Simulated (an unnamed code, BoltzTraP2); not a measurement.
## KLiH2 (invented, alpha-NaFeO2 type): polar coupling, polarons and model mobilities: zone-centre phonons and dielectric response

unnamed code; DFT LDA, scalar-relativistic, plane waves, PAW.

The response to fields and displacements at Γ gives ε∞, the Born charges and the optical modes.

input.yaml reads:

```yaml
crystal:
  lattice:
    - [1.6572564134, 0.9568172709, 5.6617733107]
    - [-1.6572564134, 0.9568172709, 5.6617733107]
    - [0.0, -1.9136350383, 5.6617732268]
  atoms:
    - { symbol: Li, position: [1.0, 0.0, 0.0] }
    - { symbol: K, position: [0.5, 0.5, 0.5] }
    - { symbol: H, position: [0.2697027782, 0.2697027782, 0.2697027782] }
    - { symbol: H, position: [0.7302972218, 0.7302972218, 0.7302972218] }
kpoints:
  mp_grid: { grid: [9, 9, 9] }
hamiltonian:
  xc: lda
scf:
  occupations: { method: fixed }
output:
  eigenvalues: true
phonons:
  method: dfpt
  dielectric: true
  rigid_motions: translations
```

On the command line:

```sh
dft run input.yaml --threads 2 --pin off --max-ram 5120MiB --backend cpu --events-out ev --progress --plain --runs-dir out
```

**Question.** What does this run give for the Born charge?

Neutrality makes the Born charges add up to zero. The most electronegative element, H, alone carries negative charge. Symmetry leaves 3 kinds of site among the 4 atoms, and equivalent atoms share their principal values.

This step gave:

```
VBM k       : 0.1111, -0.4444, 0.1111
```

ε∞:

```
3.69 0.00 0.00
0.00 3.69 0.00
0.00 0.00 3.56
```

ε₀ (ions relaxed, fixed cell):

```
25.34  0.00  0.00
 0.00 25.34  0.00
 0.00  0.00  7.82
```

Born charge (rows field, columns displacement) (e), principal values of the symmetric part by kind of site:

| atom | atoms with these values | low | middle | high | mean |
| --- | --- | --- | --- | --- | --- |
| Li1 | 1 | 0.79 | 1.11 | 1.11 | 1.01 |
| K2 | 1 | 0.91 | 0.91 | 1.06 | 0.96 |
| H3 | 2 | -1.01 | -1.01 | -0.93 | -0.98 |

In full for Li1:

```
1.11 0.00 0.00
0.00 1.11 0.00
0.00 0.00 0.79
```

Transverse modes. Infrared lines, with heights relative to the strongest:

| position (cm⁻¹) | label | IR intensity ((D/A)^2/amu), degenerate modes summed, relative |
| --- | --- | --- |
| 107 | Eu | 7.7 |
| 347 | A2u | 0.2 |
| 460 | Eu | 100 |
| 615 | Eg | 0.0 |
| 629 | A2u | 44 |
| 913 | A1g | 0.0 |

No LO-TO term; unit eigenvectors of the mass-weighted matrix. The modes at Γ (shares of kinetic energy by element, %):

| mode | frequency (cm⁻¹) | symmetry | Li % | K % | H % |
| --- | --- | --- | --- | --- | --- |
| 1 | 0.0 | - | 14 | 81 | 4 |
| 2 | 0.0 | - | 14 | 81 | 4 |
| 3 | 0.0 | - | 14 | 81 | 4 |
| 4 | 107.0 | Eu | 85 | 14 | 0 |
| 5 | 107.0 | Eu | 85 | 14 | 0 |
| 6 | 347.4 | A2u | 78 | 18 | 5 |
| 7 | 459.6 | Eu | 0 | 4 | 96 |
| 8 | 459.6 | Eu | 0 | 4 | 96 |
| 9 | 614.9 | Eg | 0 | 0 | 100 |
| 10 | 614.9 | Eg | 0 | 0 | 100 |
| 11 | 628.6 | A2u | 8 | 1 | 91 |
| 12 | 912.7 | A1g | 0 | 0 | 100 |

Displacements in mode 4 (107.0 cm⁻¹), the largest set to 1:
```
Li1  0.00  1.00  0.00
K2   0.00 -0.17  0.00
H3   0.00 -0.09  0.00
H4   0.00 -0.09  0.00
```

Displacements in mode 9 (614.9 cm⁻¹), the largest set to 1:
```
Li1  0.00  0.00  0.00
K2   0.00  0.00  0.00
H3  -0.07  1.00  0.00
H4   0.07 -1.00  0.00
```

Measured cost: 30 s on 2 threads of AMD EPYC 9R45 (Zen 5), shared host (unnamed code, DFPT phonons, LDA, KLiH2, 4 atoms, k-mesh 9×9×9, cutoff 420 eV).

[Launcher and loader lines and one remark on files are left out of these logs.]

[Logs are printed without paths, hosts, clocks, repeated set-up lines and the standing remarks that a program may print on its own settings, such as how far it seeks lower states.]

[Hosts, paths, dates, database ids (printed as entryN), source tags and the programs' standing remarks are cut or masked in the printed files.]
